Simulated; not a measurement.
# TaO2 monolayer (1T): phonon inputs changed, part 2 of 2

Wanted: the effect of changed and faulty phonon settings on TaO2 monolayer (1T).

DFT PBE, scalar-relativistic, plane waves, PAW.

So far, highest frequency on the path or at a solved wavevector (cm⁻¹): step 3 (the dispersion) 594.

## Step 5: Test: Fermi-Dirac smearing 0.025 eV

The change under test: Fermi-Dirac smearing 0.025 eV. Smearing changes how the states near the Fermi level or the gap screen a displacement. Against the base run the input also has a 2×2×1 q mesh.

input.yaml

```yaml
crystal:
  lattice:
    - [3.0429277057, 0.0, 0.0]
    - [-1.5214638529, 2.635252695, 0.0]
    - [0.0, 0.0, 28.308]
  atoms:
    - { symbol: Ta, position: [0.0, 0.0, 0.3532570298] }
    - { symbol: O, position: [0.3333333333, 0.6666666667, 0.392836811] }
    - { symbol: O, position: [0.6666666667, 0.3333333333, 0.3136772486] }
  periodic: [true, true, false]
kpoints:
  mp_grid: { grid: [18, 18, 1] }
hamiltonian:
  xc: pbe
scf:
  occupations: { method: fermi_dirac, width: 0.025 }
output:
  eigenvalues: true
phonons:
  method: dfpt
  qmesh: [2, 2, 1]
  temperatures: { t_max: 1000, t_step: 50 }
  qpath:
    path:
      - [0.0, 0.0, 0.0]
      - [0.5, 0.0, 0.0]
      - [0.33333333, 0.33333333, 0.0]
      - [0.0, 0.0, 0.0]
    npoints: 10
```

Started as:

```console
> dft run input.yaml --threads 8 --pin off --max-ram 14336MiB --backend cpu --events-out ev --progress --plain --runs-dir out
```

Numbers of over 12 decimals in the logs are rounded to 6 here.

Log:

```text
Warning: crystal.symmetry: narrowed to the stabiliser of the run's FFT grids — unitary ops 12 → 6. A phonons.method: dfpt run fills in the rows of the dynamical matrix that it does not solve by its symmetry operations, which is exact only for operations that map its FFT grids onto themselves: filled in by any other, the frequencies could depend on the order in which like atoms are typed, or, by more than the grids' own error, on where the crystal sits among the grids' points. Excluded: 6 operations. The run can therefore solve more perturbations, solve them on more k-points, or both, and cost more. [rest of the remark cut]
Engine: dft, aarch64-unknown-linux-gnu
Pseudopotentials: kind: paw
Pseudopotential: Ta, paw, valence charge 13, recommended cutoff 420 eV (normal), Ta.paw
Pseudopotential: O, paw, valence charge 6, recommended cutoff 420 eV (normal), O.paw
Functional definition: PBE
  parameter kappa = 0.804
  parameter beta = 0.066725
  exchange = pbe_x(kappa = kappa, mu = beta*pi^2/3)
  correlation = pbe_c(beta = beta)
Crystal: 3 atoms, lattice volume = 226.999 Å³
Basis set: ecut = 420 eV, 4403 PW (Γ), exchange–correlation on 48×48×384 points (8 copies of the dense FFT grid, shifted against one another)
Bands: 17, of which v1, the nominal top of the filled ones, is band 13 counted from 1 (12 counted from 0)
Symmetry: 12 space group operations
k-points: 37 of 324 (irreducible under 6 space group operations, time reversal used)
Non-local potential: Ta, projectors of the file, l = 0: 3, l = 1: 2, l = 2: 2, l = 3: 1
Non-local potential: O, projectors of the file, l = 0: 2, l = 1: 2, l = 2: 1
PAW form: soft (Blöchl's): semilocal exchange-correlation on the pseudo side does not see the compensation charge
PAW one-centre angular grid: Ta, 590 points (default); XC on 64 Gauss nodes
PAW one-centre angular grid: O, 110 points (default); XC on 64 Gauss nodes
Initial density: superposition of atomic densities (neutral atoms: chi_scale 0, normalization atom), corrected by the library's trained network
Initial wavefunctions: pseudopotential atomic-orbital guess
Functional: x = pbe(κ = 0.804, μ = 0.219515), c = pbe(β = 0.066725)
SCF iter   1: F=—  HF=-11069.084133 eV  |F-HF|=—  |Δ(HF+E_count)|=         —  Δρ=2.90e-3  dr2=1.33e-2  ethr=1.77e-3  ⟨swp⟩=13.4  Hψ=5672  notcnv=0
preconditioner: auto → LDOS  [metal: Δε(μ)=0.052 eV  Ē_g=11.991 eV  σ=0.025 eV  W_gap=0.46  n_scr=16 (ndim 8)  ℏωp=10.2 eV  f_vac=0.815  D(μ)=2.56/eV (n_scr^D=12)  β→1.0]
SCF iter   2: F=—  HF=-11069.085307 eV  |F-HF|=—  |Δ(HF+E_count)|=   1.17e-3  Δρ=1.22e-3  dr2=2.00e-3  ethr=5.32e-5  ⟨swp⟩=4.3  Hψ=2066  notcnv=0  defer=2
SCF iter   3: F=—  HF=-11069.084988 eV  |F-HF|=—  |Δ(HF+E_count)|=   3.18e-4  Δρ=3.63e-4  dr2=3.06e-4  ethr=7.99e-6  ⟨swp⟩=3.1  Hψ=1431  notcnv=0  defer=2
SCF iter   4: F=—  HF=-11069.085013 eV  |F-HF|=—  |Δ(HF+E_count)|=   2.49e-5  Δρ=1.16e-4  dr2=3.85e-5  ethr=1.22e-6  ⟨swp⟩=3.1  Hψ=1219  notcnv=0  defer=2
SCF iter   5: F=—  HF=-11069.085019 eV  |F-HF|=—  |Δ(HF+E_count)|=   6.15e-6  Δρ=2.58e-5  dr2=1.41e-6  ethr=1.54e-7  ⟨swp⟩=3.3  Hψ=1257  notcnv=0  defer=2
SCF iter   6: F=—  HF=-11069.085112 eV  |F-HF|=—  |Δ(HF+E_count)|=   9.23e-5  Δρ=4.96e-6  dr2=6.51e-8  ethr=5.62e-9  ⟨swp⟩=3.7  Hψ=1447  notcnv=0  defer=2
SCF iter   7: F=—  HF=-11069.085112 eV  |F-HF|=—  |Δ(HF+E_count)|=   2.45e-7  Δρ=6.95e-7  dr2=8.11e-10  ethr=2.61e-10  ⟨swp⟩=3.6  Hψ=1453  notcnv=0  defer=2
SCF iter   8: F=—  HF=-11069.085112 eV  |F-HF|=—  |Δ(HF+E_count)|=   2.56e-8  Δρ=1.49e-7  dr2=3.14e-11  ethr=3.24e-12  ⟨swp⟩=3.7  Hψ=1535  notcnv=0  defer=2
SCF iter   9: F=-11069.085112 eV  HF=-11069.085112 eV  |F-HF|=1.82e-11  |Δ(HF+E_count)|=  8.57e-10  Δρ=3.41e-8  dr2=2.11e-12  ethr=1.00e-12  ⟨swp⟩=13.9  Hψ=5164  notcnv=0
SCF 1 converged in 9 iterations: F = -11069.085112 eV  dr2 = 2.11e-12
[...]
phonons: the bands overlap, so this run is a metal and interpolates without the dipole-dipole term. If the crystal is really an insulator or semiconductor, its LO-TO splitting is missing
NSCF: frozen V_eff on 37 k-points
WARN: eigensolver did not converge (k=0): 1 band(s) unlocked after 2 eigensolves, warm-restarted (20 sweeps on the last) at ethr=1.13e-12 eV (storage-precision floor; scheduled 1.00e-12 eV) (lowest unlocked band 16, counted from 0; max residual 1.61e-3 eV among the unlocked bands, 1.61e-3 eV over every band; other slots of this pass that fall short are told together in one closing line; warning suppressed until the next SCF loop or pass starts)
WARN: eigensolver did not converge in 4 slots of this pass, the one above among them; of largest residual over every band (k=0): 1 band(s) unlocked (lowest unlocked band 16, counted from 0; max residual 1.61e-3 eV among the unlocked bands, 1.61e-3 eV over every band); of lowest unlocked band (k=0): band 16
NSCF: frozen V_eff on 91 k-points
DFPT response loops at q = (0, 0, 0) (fractional): preconditioner auto → none (partly filled bands, converged f_vac=0.814); β = 0.50; Broyden in place of MSR1
NSCF: frozen V_eff on 182 k-points
DFPT response loops at q = (0, -0.5, 0) (fractional): mixed as the last ones told, above
```

Run time: 60 s. Hardware: 8 threads of Arm Neoverse V2, shared host; peak memory 1.4 GiB.

The run was cut off at the time limit after its SCF cycle had converged; no result of it is taken.

The program's message: “Warning: rende”

## Step 6: Results

```json
{
 "highest optical mode at the zone centre (no LO-TO term), base": "594 cm⁻¹",
 "lowest optical zone-centre mode, base": "313 cm⁻¹"
}
```

What this shows: With a key typed from memory the run was refused at the start: a misspelt key. With Fermi-Dirac smearing 0.025 eV the run was stopped at its time limit after 60 s, which says nothing on the setting. The base run itself has imaginary modes: it ran to its end, but the structure is not a minimum. With no gap, or one that is small against the smearing, the frequencies hang on the k mesh and the smearing, most of all near Kohn anomalies. The phonon runs are without spin polarisation, although the cell has an odd electron count. In a sheet or slab the interpolated bending branch near Γ is rough, since the rotational sum rule isn't imposed. Spin-orbit coupling is left out, which can matter for the heavy elements here. A phonon run warned that its eigensolver left some bands unconverged in a pass. The starting cell was built on a prototype and not taken from a measurement. These are harmonic frequencies at zero temperature: anharmonic shifts, linewidths and thermal expansion are left out.

[Logs are printed without paths, hosts, clocks, repeated set-up lines and the standing remarks that a program may print on its own settings, such as how far it seeks lower states.]

[Hosts, paths, dates, database ids (printed as entryN), source tags and the programs' standing remarks are cut or masked in the printed files.]
